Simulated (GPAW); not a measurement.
Records of electronic-structure calculations.

### The basis that the transmission of graphene, current along zigzag, 3 cells wide; an Fe atom over a ring needs

The cell holds 145 atoms: 144 C and 1 Fe. Its edges and angles: a = 12.783 Å, b = 12.000 Å, c = 29.520 Å, α = 90.0°, β = 90.0°, γ = 90.0°. Regions: left lead, 60 atoms (60 C); channel, 25 atoms (24 C and 1 Fe); right lead, 60 atoms (60 C). Vacuum lies along b. The structure is stacked along c, and the current runs across the ab planes.

- method: GPAW LCAO, PAW setups; Landauer transmission from Green's functions with principal layers (ASE), zero bias (and 1 further level or step)
- program: GPAW 26.7.0
- settings of one run: szp(dzp) basis, PBE, grid spacing 0.18 Å, smearing width 0.1 eV, energies (-0.5, 0.5, 0.025) eV, broadening 0.001 eV, 4×1×2 SCF mesh, 9 k-points along the leads, period 7.38 Å, temperature 77 K, bias (0.1, 0.2) V, collinear spin, repeats 2, starting moments on C and Fe, summing to 4.5 μB
- cost: 4 runs, 4 h in all on 1 thread of Arm Neoverse V2, shared host (the runs of this entry)
- notes: The geometry was built from estimated bond lengths and not relaxed, so the numbers describe this model structure. The currents use the zero-bias T(E) throughout, which holds only while the bias is small against the distance to the nearest feature. One magnetic start was tried; another order may lie lower.
- conductance: 0.135 G₀
- transmission at the Fermi level, mean of the spins: 0.135

In the szp basis the junction conducts 0.135 G₀ at 77 K, with T = 0.135 as the mean of the two spins at the Fermi level; the sz basis reaches that conductance within 10 %. The current is spin polarised: 63 % at the Fermi level, counted as (up - down)/(up + down).

[Hosts, paths, dates, database ids (printed as entryN), source tags and the programs' standing remarks are cut or masked in the printed files.]
